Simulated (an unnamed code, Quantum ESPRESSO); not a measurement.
# Sr(100), 7 layers: vacuum level and surface dipole, part 3 of 6

Aim: the work function of each face of Sr(100), 7 layers, and how it moves with functional, pseudopotentials and boundary condition.

Quantum ESPRESSO 7.5; plane-wave DFT, PBE, GBRV ultrasoft pseudopotentials; cross-check by the unnamed code with PAW datasets.

So far. Step 5 (Planar and running averages): Where the running mean is not flat inside, average.x's window, rounded to the grid, doesn't match the spacings there. Step 6 (Valence density): The density integrates to 70.000 electrons, as the 70 of the input ask.

**7. Projections on atomic orbitals**

Projections on atomic orbitals tell which layers and orbitals hold the states near the zero of energy.

Contents of pdos.in:

```
&projwfc
  prefix = 'scf'
  outdir = './out'
  filpdos = 'pdos'
  Emin = -5.77
  Emax = 6.23
  DeltaE = 0.1
  ngauss = 0
  degauss = 0.01
/
```

Command:

```
> OMP_NUM_THREADS=1 mpirun -n 4 projwfc.x -in pdos.in > pdos.out
```

The program printed:

```text
[banner, memory and clock lines left out]
Program PROJWFC v.7.5 starts

          URL

     ./out/scf.save/

     IMPORTANT: XC functional enforced from input :
     Exchange-correlation= PBE
                           (   1   4   3   4   0   0   0)
     Any further DFT definition will be discarded
     Please, verify this is what you really want

     Check: negative core charge=   -0.000001

     negative rho (up, down):  4.564E-01 0.000E+00

     Gaussian broadening (read from input): ngauss,degauss=   0    0.010000

     Calling projwave ....
     one sub-group per band group will be used

     linear algebra parallelized on   4 procs

  Problem Sizes
  natomwfc =           91
  nx       =           46
  nbnd     =           42
  nkstot   =           10
  npwx     =         4721
  nkb      =          126

     Atomic states used for projection
     (read from pseudopotential files):

     state #   1: atom   1 (Sr ), wfc  1 (l=0 m= 1)
     state #   2: atom   1 (Sr ), wfc  2 (l=1 m= 1)
     state #   3: atom   1 (Sr ), wfc  2 (l=1 m= 2)
     state #   4: atom   1 (Sr ), wfc  2 (l=1 m= 3)
     state #   5: atom   1 (Sr ), wfc  3 (l=2 m= 1)
     state #   6: atom   1 (Sr ), wfc  3 (l=2 m= 2)
     state #   7: atom   1 (Sr ), wfc  3 (l=2 m= 3)
     state #   8: atom   1 (Sr ), wfc  3 (l=2 m= 4)
     state #   9: atom   1 (Sr ), wfc  3 (l=2 m= 5)
     state #  10: atom   1 (Sr ), wfc  4 (l=0 m= 1)
     state #  11: atom   1 (Sr ), wfc  5 (l=1 m= 1)
     state #  12: atom   1 (Sr ), wfc  5 (l=1 m= 2)
     state #  13: atom   1 (Sr ), wfc  5 (l=1 m= 3)
     state #  14: atom   2 (Sr ), wfc  1 (l=0 m= 1)
     state #  15: atom   2 (Sr ), wfc  2 (l=1 m= 1)
     state #  16: atom   2 (Sr ), wfc  2 (l=1 m= 2)
     state #  17: atom   2 (Sr ), wfc  2 (l=1 m= 3)
     state #  18: atom   2 (Sr ), wfc  3 (l=2 m= 1)
     state #  19: atom   2 (Sr ), wfc  3 (l=2 m= 2)
     state #  20: atom   2 (Sr ), wfc  3 (l=2 m= 3)
     state #  21: atom   2 (Sr ), wfc  3 (l=2 m= 4)
     state #  22: atom   2 (Sr ), wfc  3 (l=2 m= 5)
     state #  23: atom   2 (Sr ), wfc  4 (l=0 m= 1)
     state #  24: atom   2 (Sr ), wfc  5 (l=1 m= 1)
     state #  25: atom   2 (Sr ), wfc  5 (l=1 m= 2)
     state #  26: atom   2 (Sr ), wfc  5 (l=1 m= 3)
     state #  27: atom   3 (Sr ), wfc  1 (l=0 m= 1)
     state #  28: atom   3 (Sr ), wfc  2 (l=1 m= 1)
     state #  29: atom   3 (Sr ), wfc  2 (l=1 m= 2)
     state #  30: atom   3 (Sr ), wfc  2 (l=1 m= 3)
     state #  31: atom   3 (Sr ), wfc  3 (l=2 m= 1)
     state #  32: atom   3 (Sr ), wfc  3 (l=2 m= 2)
     state #  33: atom   3 (Sr ), wfc  3 (l=2 m= 3)
     state #  34: atom   3 (Sr ), wfc  3 (l=2 m= 4)
     state #  35: atom   3 (Sr ), wfc  3 (l=2 m= 5)
     state #  36: atom   3 (Sr ), wfc  4 (l=0 m= 1)
     state #  37: atom   3 (Sr ), wfc  5 (l=1 m= 1)
     state #  38: atom   3 (Sr ), wfc  5 (l=1 m= 2)
     state #  39: atom   3 (Sr ), wfc  5 (l=1 m= 3)
     state #  40: atom   4 (Sr ), wfc  1 (l=0 m= 1)
     state #  41: atom   4 (Sr ), wfc  2 (l=1 m= 1)
     state #  42: atom   4 (Sr ), wfc  2 (l=1 m= 2)
     state #  43: atom   4 (Sr ), wfc  2 (l=1 m= 3)
     state #  44: atom   4 (Sr ), wfc  3 (l=2 m= 1)
     state #  45: atom   4 (Sr ), wfc  3 (l=2 m= 2)
     state #  46: atom   4 (Sr ), wfc  3 (l=2 m= 3)
     state #  47: atom   4 (Sr ), wfc  3 (l=2 m= 4)
     state #  48: atom   4 (Sr ), wfc  3 (l=2 m= 5)
     state #  49: atom   4 (Sr ), wfc  4 (l=0 m= 1)
     state #  50: atom   4 (Sr ), wfc  5 (l=1 m= 1)
     state #  51: atom   4 (Sr ), wfc  5 (l=1 m= 2)
     state #  52: atom   4 (Sr ), wfc  5 (l=1 m= 3)
     state #  53: atom   5 (Sr ), wfc  1 (l=0 m= 1)
     state #  54: atom   5 (Sr ), wfc  2 (l=1 m= 1)
     state #  55: atom   5 (Sr ), wfc  2 (l=1 m= 2)
     state #  56: atom   5 (Sr ), wfc  2 (l=1 m= 3)
     state #  57: atom   5 (Sr ), wfc  3 (l=2 m= 1)
     state #  58: atom   5 (Sr ), wfc  3 (l=2 m= 2)
     state #  59: atom   5 (Sr ), wfc  3 (l=2 m= 3)
     state #  60: atom   5 (Sr ), wfc  3 (l=2 m= 4)
     state #  61: atom   5 (Sr ), wfc  3 (l=2 m= 5)
     state #  62: atom   5 (Sr ), wfc  4 (l=0 m= 1)
     state #  63: atom   5 (Sr ), wfc  5 (l=1 m= 1)
     state #  64: atom   5 (Sr ), wfc  5 (l=1 m= 2)
     state #  65: atom   5 (Sr ), wfc  5 (l=1 m= 3)
     state #  66: atom   6 (Sr ), wfc  1 (l=0 m= 1)
     state #  67: atom   6 (Sr ), wfc  2 (l=1 m= 1)
     state #  68: atom   6 (Sr ), wfc  2 (l=1 m= 2)
     state #  69: atom   6 (Sr ), wfc  2 (l=1 m= 3)
     state #  70: atom   6 (Sr ), wfc  3 (l=2 m= 1)
     state #  71: atom   6 (Sr ), wfc  3 (l=2 m= 2)
     state #  72: atom   6 (Sr ), wfc  3 (l=2 m= 3)
     state #  73: atom   6 (Sr ), wfc  3 (l=2 m= 4)
     state #  74: atom   6 (Sr ), wfc  3 (l=2 m= 5)
     state #  75: atom   6 (Sr ), wfc  4 (l=0 m= 1)
     state #  76: atom   6 (Sr ), wfc  5 (l=1 m= 1)
     state #  77: atom   6 (Sr ), wfc  5 (l=1 m= 2)
     state #  78: atom   6 (Sr ), wfc  5 (l=1 m= 3)
     state #  79: atom   7 (Sr ), wfc  1 (l=0 m= 1)
     state #  80: atom   7 (Sr ), wfc  2 (l=1 m= 1)
     state #  81: atom   7 (Sr ), wfc  2 (l=1 m= 2)
     state #  82: atom   7 (Sr ), wfc  2 (l=1 m= 3)
     state #  83: atom   7 (Sr ), wfc  3 (l=2 m= 1)
     state #  84: atom   7 (Sr ), wfc  3 (l=2 m= 2)
     state #  85: atom   7 (Sr ), wfc  3 (l=2 m= 3)
     state #  86: atom   7 (Sr ), wfc  3 (l=2 m= 4)
     state #  87: atom   7 (Sr ), wfc  3 (l=2 m= 5)
     state #  88: atom   7 (Sr ), wfc  4 (l=0 m= 1)
     state #  89: atom   7 (Sr ), wfc  5 (l=1 m= 1)
     state #  90: atom   7 (Sr ), wfc  5 (l=1 m= 2)
     state #  91: atom   7 (Sr ), wfc  5 (l=1 m= 3)

[... projections of each state ...]
Lowdin Charges:

     Atom #   1: total charge =   9.9429, s =  2.5358,
     Atom #   1: total charge =   9.9429, p =  6.7137, pz=  2.1854, px=  2.2642, py=  2.2642,
     Atom #   1: total charge =   9.9429, d =  0.6934, dz2=  0.1181, dxz=  0.0991, dyz=  0.0991, dx2-y2=  0.1822, dxy=  0.1949,
     Atom #   2: total charge =  10.0545, s =  2.3633,
     Atom #   2: total charge =  10.0545, p =  6.7546, pz=  2.2589, px=  2.2478, py=  2.2478,
     Atom #   2: total charge =  10.0545, d =  0.9366, dz2=  0.2051, dxz=  0.1746, dyz=  0.1746, dx2-y2=  0.1675, dxy=  0.2148,
     Atom #   3: total charge =   9.9860, s =  2.3705,
     Atom #   3: total charge =   9.9860, p =  6.7273, pz=  2.2413, px=  2.2430, py=  2.2430,
     Atom #   3: total charge =   9.9860, d =  0.8882, dz2=  0.2020, dxz=  0.1610, dyz=  0.1610, dx2-y2=  0.1650, dxy=  0.1993,
     Atom #   4: total charge =  10.0037, s =  2.3673,
     Atom #   4: total charge =  10.0037, p =  6.7342, pz=  2.2486, px=  2.2428, py=  2.2428,
     Atom #   4: total charge =  10.0037, d =  0.9022, dz2=  0.2047, dxz=  0.1640, dyz=  0.1640, dx2-y2=  0.1607, dxy=  0.2087,
     Atom #   5: total charge =   9.9860, s =  2.3705,
     Atom #   5: total charge =   9.9860, p =  6.7273, pz=  2.2413, px=  2.2430, py=  2.2430,
     Atom #   5: total charge =   9.9860, d =  0.8882, dz2=  0.2020, dxz=  0.1610, dyz=  0.1610, dx2-y2=  0.1650, dxy=  0.1993,
     Atom #   6: total charge =  10.0545, s =  2.3633,
     Atom #   6: total charge =  10.0545, p =  6.7546, pz=  2.2589, px=  2.2478, py=  2.2478,
     Atom #   6: total charge =  10.0545, d =  0.9366, dz2=  0.2051, dxz=  0.1746, dyz=  0.1746, dx2-y2=  0.1675, dxy=  0.2148,
     Atom #   7: total charge =   9.9429, s =  2.5358,
     Atom #   7: total charge =   9.9429, p =  6.7137, pz=  2.1854, px=  2.2642, py=  2.2642,
     Atom #   7: total charge =   9.9429, d =  0.6934, dz2=  0.1181, dxz=  0.0991, dyz=  0.0991, dx2-y2=  0.1822, dxy=  0.1949,
     Spilling Parameter:   0.0004
```

Read from the output:

| Quantity | Value |
| --- | --- |
| spilling of the projection | 4.00e-4 |

Projected DOS an atom over height of the atomic layer and energy from the Fermi level. Columns are the atomic layers from the bottom up.

Ten even steps from '_' (0.00 states/eV) to '@' (2.64 states/eV), each cell a mean:
```
@@##########@@
++++++==++++++
----::::::----
--------------
--------------
..............
..............
..............
______________
______________
______________
______________
______________
______________
______________
______________
______________
______________
______________
______________
______________
______________
```
Columns: height of the atomic layer (Å) from 8.04 to 26.2; rows upwards: energy from the Fermi level (eV) from -8 to 0.5.

The atomic orbitals miss 0.0 % of the occupied states; for empty states the projections can miss much more.

**8. Self-consistent run: open boundaries by the effective screening medium**

The effective screening medium with bc1 puts vacuum on both sides and removes the images along the normal. The slab must sit about z = 0, symmetry is kept, and the .esm1 file holds the planar potential.

Contents of esm.in:

```
&control
  prefix = 'esm'
  outdir = './out'
  pseudo_dir = './pseudo'
  calculation = 'scf'
  tprnfor = .true.
/
&system
  ibrav = 0
  nat = 7
  ntyp = 1
  ecutwfc = 40
  ecutrho = 200
  occupations = 'smearing'
  smearing = 'mv'
  degauss = 0.02
  assume_isolated = 'esm'
  esm_bc = 'bc1'
/
&electrons
  conv_thr = 1e-07
  mixing_beta = 0.4
  electron_maxstep = 120
  mixing_mode = 'local-TF'
/
ATOMIC_SPECIES
  Sr  87.6200  sr_pbe_v1.uspp.F.UPF
CELL_PARAMETERS angstrom
  4.29920922961421 0.00000000000000 0.00000000000000
  0.00000000000000 4.29920922961421 0.00000000000000
  0.00000000000000 0.00000000000000 34.24000000000000
ATOMIC_POSITIONS crystal
  Sr  0.000000000000 0.000000000000 -0.265142298000
  Sr  0.500000000000 0.500000000000 -0.178450845300
  Sr  0.000000000000 0.000000000000 -0.088785046700
  Sr  0.500000000000 0.500000000000 0.000000000000
  Sr  0.000000000000 0.000000000000 0.088785046700
  Sr  0.500000000000 0.500000000000 0.178450845300
  Sr  0.000000000000 0.000000000000 0.265142298000
K_POINTS automatic
  6 6 1 0 0 0
```

Command:

```
> OMP_NUM_THREADS=1 mpirun -n 4 pw.x -nk 2 -in esm.in > esm.out
```

The program printed:

```text
[banner, memory and clock lines left out]
Program PWSCF v.7.5 starts
[citation notice left out]

[...]
Message from routine setup:
[...]
bravais-lattice index     =            0
     lattice parameter (alat)  =       8.1243  a.u.
     unit-cell volume          =    4270.7831 (a.u.)^3
     number of atoms/cell      =            7
     number of atomic types    =            1
     number of electrons       =        70.00
     number of Kohn-Sham states=           42
     kinetic-energy cutoff     =      40.0000  Ry
     charge density cutoff     =     200.0000  Ry
     scf convergence threshold =      1.0E-07
     mixing beta               =       0.4000
     number of iterations used =            8  local-TF  mixing
     Exchange-correlation= SLA  PW   PBE  PBE
                           (   1   4   3   4   0   0   0)

     Effective Screening Medium Method
     Boundary Conditions: Vacuum-Slab-Vacuum
     total charge in unit cell        =   0.0000
     grid points for fit at edges     =        4

[...]
PseudoPot. # 1 for Sr read from file:
     ./pseudo/sr_pbe_v1.uspp.F.UPF
     Pseudo is Ultrasoft + core correction, Zval = 10.0
     Generated by new atomic code, or converted to UPF format
     Using radial grid of  883 points,  6 beta functions with:
                l(1) =   0
                l(2) =   0
                l(3) =   1
                l(4) =   1
                l(5) =   2
                l(6) =   2
     Q(r) pseudized with  6 coefficients,  rinner =    1.400   1.400   1.400
                                                       1.400   1.400

     atomic species   valence    mass     pseudopotential
     Sr               10.00    87.62000     Sr( 1.00)

     16 Sym. Ops., with inversion, found

[...]
number of k points=    10  Marzari-Vanderbilt smearing, width (Ry)=  0.0200
[...]
Dense  grid:   203987 G-vectors     FFT dimensions: (  40,  40, 300)

     Smooth grid:   146161 G-vectors     FFT dimensions: (  36,  36, 270)

     Check: negative core charge=   -0.000001

     Initial potential from superposition of free atoms

     starting charge      69.7644, renormalised to      70.0000

     negative rho (up, down):  4.385E-01 0.000E+00
     Starting wfcs are   91 randomized atomic wfcs

     Self-consistent Calculation

     iteration #  1     ecut=    40.00 Ry     beta= 0.40
     Davidson diagonalization with overlap
     ethr =  1.00E-02,  avg # of iterations =  2.0

     negative rho (up, down):  4.405E-01 0.000E+00

     total energy              =    -490.94003365 Ry
     estimated scf accuracy    <       0.88384112 Ry

     iteration #  2     ecut=    40.00 Ry     beta= 0.40
[...]
negative rho (up, down):  4.459E-01 0.000E+00

[...]
total energy              =    -490.87924392 Ry
     estimated scf accuracy    <       0.57125047 Ry

     iteration #  3     ecut=    40.00 Ry     beta= 0.40
[...]
negative rho (up, down):  4.501E-01 0.000E+00

[...]
total energy              =    -490.89859825 Ry
     estimated scf accuracy    <       0.05345602 Ry

     iteration #  4     ecut=    40.00 Ry     beta= 0.40
[...]
c_bands:  1 eigenvalues not converged
     c_bands:  2 eigenvalues not converged
[...]
negative rho (up, down):  4.495E-01 0.000E+00

[...]
total energy              =    -490.95526662 Ry
     estimated scf accuracy    <       0.17237536 Ry

     iteration #  5     ecut=    40.00 Ry     beta= 0.40
[...]
negative rho (up, down):  4.507E-01 0.000E+00

[...]
total energy              =    -490.95879476 Ry
     estimated scf accuracy    <       0.03183090 Ry

     iteration #  6     ecut=    40.00 Ry     beta= 0.40
[...]
negative rho (up, down):  4.586E-01 0.000E+00

[...]
total energy              =    -490.95379982 Ry
     estimated scf accuracy    <       0.02439758 Ry

[...]
iteration # 28     ecut=    40.00 Ry     beta= 0.40
[...]
negative rho (up, down):  4.564E-01 0.000E+00

[...]
total energy              =    -490.95892412 Ry
     estimated scf accuracy    <       0.00000071 Ry

     iteration # 29     ecut=    40.00 Ry     beta= 0.40
[...]
negative rho (up, down):  4.564E-01 0.000E+00

[...]
total energy              =    -490.95891630 Ry
     estimated scf accuracy    <       0.00000037 Ry

     iteration # 30     ecut=    40.00 Ry     beta= 0.40
[...]
negative rho (up, down):  4.564E-01 0.000E+00

[...]
total energy              =    -490.95889794 Ry
     estimated scf accuracy    <       0.00000025 Ry

     iteration # 31     ecut=    40.00 Ry     beta= 0.40
[...]
negative rho (up, down):  4.564E-01 0.000E+00

[...]
End of self-consistent calculation

          k = 0.0000 0.0000 0.0000 ( 18271 PWs)   bands (ev):

   -39.6515 -39.6515 -39.1746 -39.1734 -39.1444 -39.0921 -39.0921 -21.6708
   -21.6708 -21.5502 -21.5502 -21.5502 -21.5502 -21.2160 -21.1792 -21.1223
   -21.1223 -21.1095 -21.1095 -21.1069 -21.0683 -21.0683 -21.0674 -21.0552
   -21.0222 -21.0222 -21.0218 -21.0218  -6.0574  -5.8350  -5.4651  -4.9478
    -4.3384  -3.7573  -3.3141  -2.1267  -2.0660  -2.0635  -2.0350  -1.8364
    -1.4951  -1.4366

          k = 0.0000 0.1667 0.0000 ( 18227 PWs)   bands (ev):

   -39.6505 -39.6505 -39.1732 -39.1723 -39.1436 -39.0911 -39.0911 -21.6683
   -21.6683 -21.5744 -21.5744 -21.5481 -21.5481 -21.2076 -21.1847 -21.1495
   -21.1411 -21.1172 -21.1068 -21.0972 -21.0902 -21.0685 -21.0622 -21.0596
   -21.0439 -21.0410 -21.0210 -21.0208  -5.7718  -5.5576  -5.2001  -4.6982
    -4.1021  -3.5223  -3.0676  -2.1495  -2.0717  -1.9623  -1.9488  -1.8859
    -1.5931  -1.4986

[...]
the Fermi energy is    -2.5230 ev

!    total energy              =    -490.95888838 Ry
     estimated scf accuracy    <       0.00000002 Ry
     smearing contrib. (-TS)   =      -0.00629804 Ry
     internal energy E=F+TS    =    -490.95259034 Ry

     The total energy is F=E-TS. E is the sum of the following terms:
     one-electron contribution =   12213.73238837 Ry
     hartree contribution      =   -6120.06339586 Ry
     xc contribution           =    -126.75679556 Ry
     ewald contribution        =   -6457.86478730 Ry

     convergence has been achieved in  31 iterations

     negative rho (up, down):  4.564E-01 0.000E+00

     Forces acting on atoms (cartesian axes, Ry/au):

     atom    1 type  1   force =     0.00000000    0.00000000    0.00079569
     atom    2 type  1   force =     0.00000000    0.00000000    0.00093971
     atom    3 type  1   force =     0.00000000    0.00000000   -0.00071945
     atom    4 type  1   force =     0.00000000    0.00000000    0.00000000
     atom    5 type  1   force =     0.00000000    0.00000000    0.00071945
     atom    6 type  1   force =     0.00000000    0.00000000   -0.00093971
     atom    7 type  1   force =     0.00000000    0.00000000   -0.00079569

     Total force =     0.002017     Total SCF correction =     0.000479
     SCF correction compared to forces is large: reduce conv_thr to get better values

[...]
```

Read from the output:

| Quantity | Value |
| --- | --- |
| free energy | -6679.8360 eV |
| Fermi energy | -2.523 eV |
| vacuum line at the lower end of the cell, over the Fermi level | 2.523 eV |
| vacuum line at the upper end of the cell, over the Fermi level | 2.523 eV |

The potential energy, planar mean oscillates, so the rows of the table below give means over windows of 2.96 Å about each position, cut where the curve ends. Its maxima inside the range that stand out by 2 % of the span (Å: eV): -7.5: 0.615, -4.6: 0.782, -1.5: 0.745, 1.5: 0.745, 4.6: 0.782, 7.5: 0.615. Its minima: -9.1: -12.5, -6.2: -12.1, -3.1: -12.2, 0.0: -12.3, 3.1: -12.2, 6.2: -12.1, 9.1: -12.5.

Electrostatic potential energy of an electron; zero at the Fermi level. Potential energy, planar mean against z; means over each step:

| z (Å) | potential energy, planar mean (eV) |
| --- | --- |
| -15.64 | 2.52 |
| -12.68 | 2.42 |
| -9.72 | -3.99 |
| -6.76 | -4.12 |
| -3.80 | -4.02 |
| -0.84 | -4.02 |
| 2.12 | -3.99 |
| 5.08 | -3.86 |
| 8.04 | -4.23 |
| 11.00 | 0.700 |
| 13.96 | 2.51 |
| 16.92 | 2.52 |

The vacuum levels are read from the outermost 0.7 Å of the cell on either side.

The run needed 31 iterations to bring the estimated error under 1e-07 Ry; the largest force on any atom, held or free, is 0.02 eV/Å.

The upper level is 2.523 eV against 2.520 eV from the periodic run.

(Continued in part 4 of 6.)

[Logs are printed without paths, hosts, clocks, repeated set-up lines and the standing remarks that a program may print on its own settings, such as how far it seeks lower states.]

[Hosts, paths, dates, database ids (printed as entryN), source tags and the programs' standing remarks are cut or masked in the printed files.]

[Maps of the electrostatic potential energy from the unnamed code leave out the sawtooth potential of an applied field or a dipole correction, so their vacuum need not be flat; planar profiles and work functions include it.]
